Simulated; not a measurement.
# Au(100) / 1 layer MgO / Au(100) under bias, part 2 of 2

How much leaks through the barrier in Au(100) / 1 layer MgO / Au(100)?

unnamed code; plane-wave DFT, PBE+D3(BJ), PAW files; relaxation of a short slab with its lowest layers held; PAW set soft_1 (the session's first sound run).

So far. Step 2 (Relaxation of a short slab): The largest force component on a free atom ends at 0.011 eV/Å, under the tolerance of 0.03, after 5 steps.

**3. Under bias**

Bulk layers are now laid under and over the relaxed middle, so that the leads repeat exactly. The density is solved on a 7×7 mesh with one point along the slab's normal, since vacuum closes the cell; the transmission takes a finer 18×18 mesh, because tunnelling weighs small parts of the zone. The current is taken at 300 K, and the energy step of 0.036 eV resolves that Fermi function; the density is filled with the wider smearing of 0.1 eV, which the coarser mesh needs. The outer part of each lead acts as a reservoir.

This step: plane-wave DFT, PBE, PAW files; density and current solved under bias between two reservoirs (Landauer), middle relaxed in a short slab, bulk layers laid on; PAW set soft_1.

System of this step: Au(100) / 1 layer MgO / Au(100). The cell holds 27 atoms: 25 Au, 1 O and 1 Mg. Its edges and angles: a = 2.884 Å, b = 2.884 Å, c = 66.134 Å, α = 90.0°, β = 90.0°, γ = 90.0°. It derives from MgO and Au. Regions: left lead, 13 atoms (13 Au); barrier, 2 atoms (1 O and 1 Mg); right lead, 12 atoms (12 Au). Vacuum lies along c.

Input file input.yaml:

```yaml
crystal:
  lattice:
    - [2.8837582304, 0.0, 0.0]
    - [0.0, 2.8837582304, 0.0]
    - [0.0, 0.0, 66.1343673536]
  atoms:
    - { symbol: Au, position: [0.0, 0.0, 0.1058451193] }
    - { symbol: Au, position: [0.5, 0.5, 0.1366781805] }
    - { symbol: Au, position: [0.0, 0.0, 0.1675112418] }
    - { symbol: Au, position: [0.5, 0.5, 0.198344303] }
    - { symbol: Au, position: [0.0, 0.0, 0.2291773643] }
    - { symbol: Au, position: [0.5, 0.5, 0.2600104256] }
    - { symbol: Au, position: [0.0, 0.0, 0.2908434868] }
    - { symbol: Au, position: [0.5, 0.5, 0.3216765481] }
    - { symbol: Au, position: [0.0, 0.0, 0.3525096093] }
    - { symbol: Au, position: [0.5, 0.5, 0.3833426706] }
    - { symbol: Au, position: [0.0, 0.0, 0.4141757319] }
    - { symbol: Au, position: [0.5, 0.5, 0.4456172051] }
    - { symbol: Au, position: [0.0, 0.0, 0.4768800647] }
    - { symbol: O, position: [0.0, 0.0, 0.5156988733] }
    - { symbol: Mg, position: [0.5, 0.5, 0.5156401362] }
    - { symbol: Au, position: [0.0, 0.0, 0.5545494186] }
    - { symbol: Au, position: [0.5, 0.5, 0.5858242681] }
    - { symbol: Au, position: [0.0, 0.0, 0.6166573294] }
    - { symbol: Au, position: [0.5, 0.5, 0.6474903907] }
    - { symbol: Au, position: [0.0, 0.0, 0.6783234519] }
    - { symbol: Au, position: [0.5, 0.5, 0.7091565132] }
    - { symbol: Au, position: [0.0, 0.0, 0.7399895744] }
    - { symbol: Au, position: [0.5, 0.5, 0.7708226357] }
    - { symbol: Au, position: [0.0, 0.0, 0.801655697] }
    - { symbol: Au, position: [0.5, 0.5, 0.8324887582] }
    - { symbol: Au, position: [0.0, 0.0, 0.8633218195] }
    - { symbol: Au, position: [0.5, 0.5, 0.8941548807] }
kpoints:
  mp_grid: { grid: [7, 7, 1] }
hamiltonian:
  xc: pbe
  pseudopotentials: { kind: paw, paw: { folder: soft_1 } }
scf:
  occupations: { method: fermi_dirac, width: 0.1 }
  max_iter: 80
output:
  current_voltage:
    leads: [[4, 6], [21, 23]]
    bias: [0.25, 0.5, 1.0]
    kmesh: [18, 18]
    de: 0.036
    electrode_ends: [12, 15]
  write_potential: true
  write_density: true
  volumetric_format: npy
  elf: true
```

On the command line:

```bash
$ dft run input.yaml --threads 4 --pin off --max-ram 15360MiB --backend cpu --events-out ev --progress --plain --runs-dir out
```

Numbers of over 12 decimals in the logs are rounded to 6 here.

What it wrote:

```text
[...]
Crystal: 27 atoms, lattice volume = 549.977 Å³
Basis set: ecut = 420 eV, 10713 PW (Γ)
Bands: 295, of which v1, the nominal top of the filled ones, is band 246 counted from 1 (245 counted from 0)
Symmetry: 8 space group operations
[...]
k-points: 10 of 49
[...]
SCF iter   1: F=—  HF=-331281.831833 eV  |F-HF|=—  |Δ(HF+E_count)|=         —  Δρ=7.31e-2  dr2=6.31e1  ethr=3.10e-3  ⟨swp⟩=5.9  Hψ=10783  notcnv=0  defer=158
[...]
SCF iter  11: F=-331272.142388 eV  HF=-331272.142388 eV  |F-HF|=1.43e-8  |Δ(HF+E_count)|=  4.66e-10  Δρ=1.42e-6  dr2=1.87e-8  ethr=2.04e-11  ⟨swp⟩=14.3  Hψ=13620  notcnv=0
SCF 1 converged in 11 iterations: F = -331272.142388 eV  dr2 = 1.87e-8
[...]
bias +0 V, iteration  1: dr2 1.24e-1 eV, mean Fermi level 15.2863 eV
bias +0 V, iteration  2: dr2 1.09e-2 eV, mean Fermi level 15.2829 eV
bias +0 V, iteration  3: dr2 3.45e-4 eV, mean Fermi level 15.2859 eV
bias +0 V, iteration  4: dr2 4.65e-5 eV, mean Fermi level 15.2867 eV
bias +0 V, iteration  5: dr2 5.74e-6 eV, mean Fermi level 15.2870 eV
bias +0 V, iteration  6: dr2 1.44e-7 eV, mean Fermi level 15.2870 eV
bias +0 V, iteration  7: dr2 1.34e-8 eV, mean Fermi level 15.2870 eV
bias +0.25 V, iteration  1: dr2 6.80e0 eV, mean Fermi level 15.2894 eV
bias +0.25 V, iteration  2: dr2 1.17e0 eV, mean Fermi level 15.2866 eV
bias +0.25 V, iteration  3: dr2 7.58e-3 eV, mean Fermi level 15.2857 eV
bias +0.25 V, iteration  4: dr2 5.88e-5 eV, mean Fermi level 15.2857 eV
bias +0.25 V, iteration  5: dr2 2.32e-5 eV, mean Fermi level 15.2858 eV
bias +0.25 V, iteration  6: dr2 1.25e-6 eV, mean Fermi level 15.2858 eV
bias +0.25 V, iteration  7: dr2 1.30e-7 eV, mean Fermi level 15.2858 eV
bias +0.25 V, iteration  8: dr2 8.91e-9 eV, mean Fermi level 15.2858 eV
bias +0.5 V, iteration  1: dr2 5.19e-5 eV, mean Fermi level 15.2856 eV
bias +0.5 V, iteration  2: dr2 1.20e-5 eV, mean Fermi level 15.2854 eV
bias +0.5 V, iteration  3: dr2 2.74e-6 eV, mean Fermi level 15.2855 eV
bias +0.5 V, iteration  4: dr2 1.62e-7 eV, mean Fermi level 15.2855 eV
bias +0.5 V, iteration  5: dr2 3.07e-8 eV, mean Fermi level 15.2855 eV
bias +1 V, iteration  1: dr2 7.55e-3 eV, mean Fermi level 15.2842 eV
bias +1 V, iteration  2: dr2 1.72e-3 eV, mean Fermi level 15.2833 eV
bias +1 V, iteration  3: dr2 4.35e-5 eV, mean Fermi level 15.2824 eV
bias +1 V, iteration  4: dr2 5.67e-5 eV, mean Fermi level 15.2832 eV
bias +1 V, iteration  5: dr2 2.69e-7 eV, mean Fermi level 15.2826 eV
bias +1 V, iteration  6: dr2 6.24e-8 eV, mean Fermi level 15.2826 eV
transmission: 243 of 2365 steps passed
transmission: 473 of 2365 steps passed
[...]
transmission: 2365 of 2365 steps passed
[...]
SCF converged after 11 iterations
Free energy (F): -331272.142388 eV
[...]
Internal energy: -331271.948207 eV  (E = F + TS)
E sigma→0 (E₀):  -331272.045298 eV
Entropy (-TS):   -0.194181 eV (-7.192 meV/atom)
Fermi energy:    15.269810 eV
[...]
--- Band table (eV; the first three rows and the last of 10) ---
  k-point 0: bands = [... 242 lower, 13.5182, 13.5182, 13.5240, 13.5299, 13.5493, 13.5493, 13.6333, 13.6333, ... 45 higher]
  k-point 1: bands = [... 242 lower, 13.4595, 13.4741, 13.4998, 13.5174, 13.5907, 13.6168, 13.6233, 13.9234, ... 45 higher]
  k-point 2: bands = [... 242 lower, 13.3999, 13.5135, 13.5197, 13.5272, 13.8952, 14.2867, 14.7720, 15.1877, ... 45 higher]
  k-point 9: bands = [... 242 lower, 17.3904, 17.6799, 17.8569, 17.9007, 17.9321, 18.2402, 18.4615, 18.5132, ... 45 higher]
--- Current–voltage curve ---
  leads      : [4, 6] from 7.00 to 27.39 and [21, 23] from 38.74 to 59.13 Å, reservoirs outside 19.98 and 46.16
  electrodes : end at 31.54 and 36.67 Å
  density    : 317 bands, filled at a thermal energy of 1.000e-1 eV; current at 300 K
  bias (V)   current (A)   every other point   every other energy   edges, levels   drop (V)   electrons moved   misfit (meV)   iterations
        +0      0.0000e0            0.0000e0             0.0000e0        0.0000e0     +0.000            0.00e0           68.4   7
     +0.25     7.1337e-6           7.0454e-6            7.1316e-6      1.2656e-11     +0.182           2.75e-3           71.0   8
      +0.5     1.4210e-5           1.4096e-5            1.4211e-5      2.8207e-11     +0.364           5.51e-3           74.9   5
        +1     2.8412e-5           2.8194e-5            2.8413e-5      1.1334e-10     +0.723           1.09e-2           86.3   6
  At 0 V the conductance is 2.8725e-5 S, 3.4541e14 S/m².
```

Wall time 14 min (4 threads of Arm Neoverse V1, shared host); peak memory 4.4 GiB; 53 min of CPU time.

This run has no spin polarisation although its electron count is odd.

Numbers from this step:

| Item | Value |
| --- | --- |
| free energy | -331272.1424 eV |
| energy at zero smearing | -331272.0453 eV |
| Fermi energy | 15.27 eV |
| conductance at 0 V | 3.45e14 S/m² |
| conductance at 0 V per cell | 0.3707 G₀ |
| current at 0.25 V | 7.13e-6 A |
| voltage drop at 0.25 V | 0.1821 V |
| current at 0.5 V | 1.42e-5 A |
| voltage drop at 0.5 V | 0.3639 V |
| current at 1 V | 2.84e-5 A |
| voltage drop at 1 V | 0.7226 V |
| cell area | 8.316 Å² |
| I/V at the lowest positive bias, per cell | 0.3683 G₀ |

Cell area 8.316 Å². The current through one cell, I by bias:

```csv
bias (V),"current through one cell, I (μA)"
0.000,0
0.250,7.13
0.500,14.2
1.000,28.4
```

Curves for up to five of the biases; the window between the two Fermi levels is ±V/2. The transmission per spin, zone mean by energy, zero at the mean Fermi level; read off at these points:

```csv
energy (eV),0 V,0.25 V,0.5 V,1 V
-0.792,-,-,-,0.412
-0.684,-,-,-,0.396
-0.576,-,-,-,0.401
-0.468,-,-,0.388,0.389
-0.324,-,0.380,0.381,0.380
-0.216,0.376,0.375,0.376,0.374
-0.108,0.372,0.371,0.371,0.368
0.000,0.370,0.364,0.366,0.364
0.072,0.375,0.367,0.364,0.362
0.108,0.366,0.368,0.363,0.361
0.144,0.372,0.368,0.363,0.360
0.216,0.369,0.355,0.361,0.356
0.324,-,0.360,0.357,0.356
0.468,-,-,0.357,0.344
0.576,-,-,-,0.350
0.684,-,-,-,0.349
0.792,-,-,-,0.341
```

Open channels of the leads at 0 V, zone mean against energy, zero at the Fermi level:

```csv
energy (eV),channels left,channels right
-0.288,0.892,0.880
-0.252,0.892,0.892
-0.216,0.892,0.904
-0.180,0.904,0.904
-0.144,0.917,0.917
-0.108,0.929,0.929
-0.072,0.929,0.929
-0.036,0.929,0.929
0.000,0.941,0.941
0.036,0.966,0.966
0.072,0.966,0.966
0.108,0.966,0.941
0.144,0.966,0.966
0.180,0.978,0.978
0.216,0.991,0.991
0.252,0.978,0.966
0.288,0.966,0.966
```

Hartree potential energy less that at 0 V, planar mean against z:

```csv
z (Å),0.25 V (eV),0.5 V (eV),1 V (eV)
2,0.0384,0.0765,0.163
4,0.0826,0.164,0.338
6,0.117,0.232,0.470
8,0.116,0.232,0.469
10,0.112,0.224,0.451
12,0.105,0.208,0.420
14,0.0969,0.193,0.388
16,0.0904,0.180,0.362
18,0.0886,0.177,0.350
20,0.0867,0.173,0.341
22,0.0893,0.179,0.351
24,0.0879,0.176,0.350
26,0.0859,0.172,0.340
28,0.0872,0.174,0.342
30,0.0817,0.163,0.316
32,0.0782,0.157,0.306
34,7.8e-4,0.00172,7.3e-4
36,-0.0778,-0.155,-0.307
38,-0.0840,-0.168,-0.339
40,-0.0889,-0.177,-0.356
42,-0.0875,-0.175,-0.350
44,-0.0885,-0.176,-0.353
46,-0.0918,-0.183,-0.368
48,-0.0905,-0.182,-0.369
50,-0.0975,-0.195,-0.394
52,-0.103,-0.206,-0.414
54,-0.114,-0.227,-0.454
56,-0.118,-0.236,-0.474
58,-0.122,-0.243,-0.486
60,-0.123,-0.245,-0.488
62,-0.0955,-0.189,-0.372
64,-0.0527,-0.104,-0.200
66,-0.00879,-0.0169,-0.0244
```

ELF in the ca plane at fractional y = 0.000, with atoms of Au and O within 0.2 Å of it. It is the smooth field of the valence electrons, not physical close to the nuclei.

Values, 5 rows by 16 columns, each cell a mean:
```
0.31 0.58 0.33 0.13 0.28 0.57 0.36 0.53 0.72 0.27 0.56 0.44 0.16 0.19 0.53 0.47
0.22 0.34 0.22 0.18 0.20 0.33 0.25 0.30 0.51 0.17 0.34 0.26 0.18 0.19 0.31 0.28
0.20 0.22 0.20 0.20 0.19 0.23 0.21 0.11 0.15 0.13 0.24 0.20 0.20 0.20 0.21 0.21
0.25 0.43 0.25 0.17 0.22 0.42 0.29 0.42 0.69 0.20 0.41 0.32 0.17 0.19 0.38 0.35
0.34 0.66 0.35 0.12 0.30 0.65 0.38 0.54 0.63 0.29 0.62 0.48 0.15 0.20 0.59 0.52
```
Columns run along c (16.0 Å, from fractional 0.39 to 0.64 of the cell), rows up along a (2.9 Å). Atoms in or near the plane, at fractional coordinates: Au at (0.41, 0.00), Au at (0.48, 0.00), O at (0.52, 0.00), Au at (0.55, 0.00), Au at (0.62, 0.00).

Valence density in the ca plane at fractional y = 0.000, with atoms of Au and O within 0.2 Å of it. It is the smooth field of the valence electrons, not physical close to the nuclei.

Ten even steps from '0' (0 e/Å³) to '9' (14 e/Å³), each cell a mean:
```
00367410000001586200014200014762000000037730
00123100000000232000001000001321000000012310
00000000000000000000000000000000000000000000
00000000000000000000000000000000000000000000
00000000000000000000000000000000000000000000
00011000000000111000000000000110000000001100
00245300000001354100012100003541000000025520
00389510000002697200025300015973000000048941
```
Columns run along c (16.0 Å, from fractional 0.39 to 0.64 of the cell), rows up along a (2.9 Å). Atoms in or near the plane, at fractional coordinates: Au at (0.41, 0.00), Au at (0.48, 0.00), O at (0.52, 0.00), Au at (0.55, 0.00), Au at (0.62, 0.00).

Electrostatic potential energy in the ca plane at fractional y = 0.000, with atoms of Au and O within 0.2 Å of it. With pseudopotentials it is smooth inside the atoms' cores, unlike the true potential.

Ten even steps from '0' (-34 eV) to '9' (18 eV), each cell a mean:
```
96200059999984000389931279840002799999610015
98521379999996312699986799973125899999842248
99876899999999767899999999997678999999987789
99999999999999999999999999999999999999999999
99988999999999888999999999999889999999998899
99744689999998545799998999985447999999864468
97300169999985101489953489951003899999720026
96100048999983000279820169840001799999500005
```
Columns run along c (16.0 Å, from fractional 0.39 to 0.64 of the cell; values clipped at the 3rd and 97th percentile), rows up along a (2.9 Å). Atoms in or near the plane, at fractional coordinates: Au at (0.41, 0.00), Au at (0.48, 0.00), O at (0.52, 0.00), Au at (0.55, 0.00), Au at (0.62, 0.00).

The biased cycles converged, and the potential of a lead differs from one period to the next by at most 86 meV, more than the few hundredths of an eV wanted.

By hand: at 1 V the transmission averages 0.366 per spin between −V/2 and V/2, so I ≈ G0 T V = 7.748×10⁻⁵ S × 0.366 × 1 V = 2.8e-5 A, against 2.8e-5 A from the program's sum.

**4. Differences of the sweep**

This step: plane-wave DFT, PBE, PAW files; density and current solved under bias between two reservoirs (Landauer), differences of the sweep; PAW set soft_1.

The dI/dV by differences by bias:

```csv
bias (V),dI/dV by differences (G0 a cell)
0.125,0.368
0.375,0.365
0.750,0.367
```

**5. Summary of results**

- conductance at 0 V: 3.5e14 S/m²
- current density at 0.25 V: 8.58e13 A/m²
- current density at 0.5 V: 1.71e14 A/m²
- current density at 1 V: 3.42e14 A/m²
- voltage drop at 1 V: 0.723 V

**Reading.** The junction passes 3.4e14 A/m² at 1 V and has a conductance of 3.5e14 S/m² at 0 V. With 0.37 G0 per surface cell the junction lies between tunnelling and contact. 72.3 % of the bias falls between the cuts in the two leads at 1 V, the rest at the reservoirs. I/V changes by a factor of 1.00 from 0.25 to 1 V: the curve is close to ohmic. The leads' potential fails to repeat by up to 86 meV, more than the few hundredths of an eV wanted. On every other k-point the current differs by up to 1.2 % (at 0.25 V), a sign, though no proof, that the mesh serves. So thin a layer is no tunnel barrier yet. Spin-orbit coupling is left out, which matters for Au. The MgO is strained by -3.2 % in plane.

[Logs are printed without paths, hosts, clocks, repeated set-up lines and the standing remarks that a program may print on its own settings, such as how far it seeks lower states.]

[Hosts, paths, dates, database ids (printed as entryN), source tags and the programs' standing remarks are cut or masked in the printed files.]
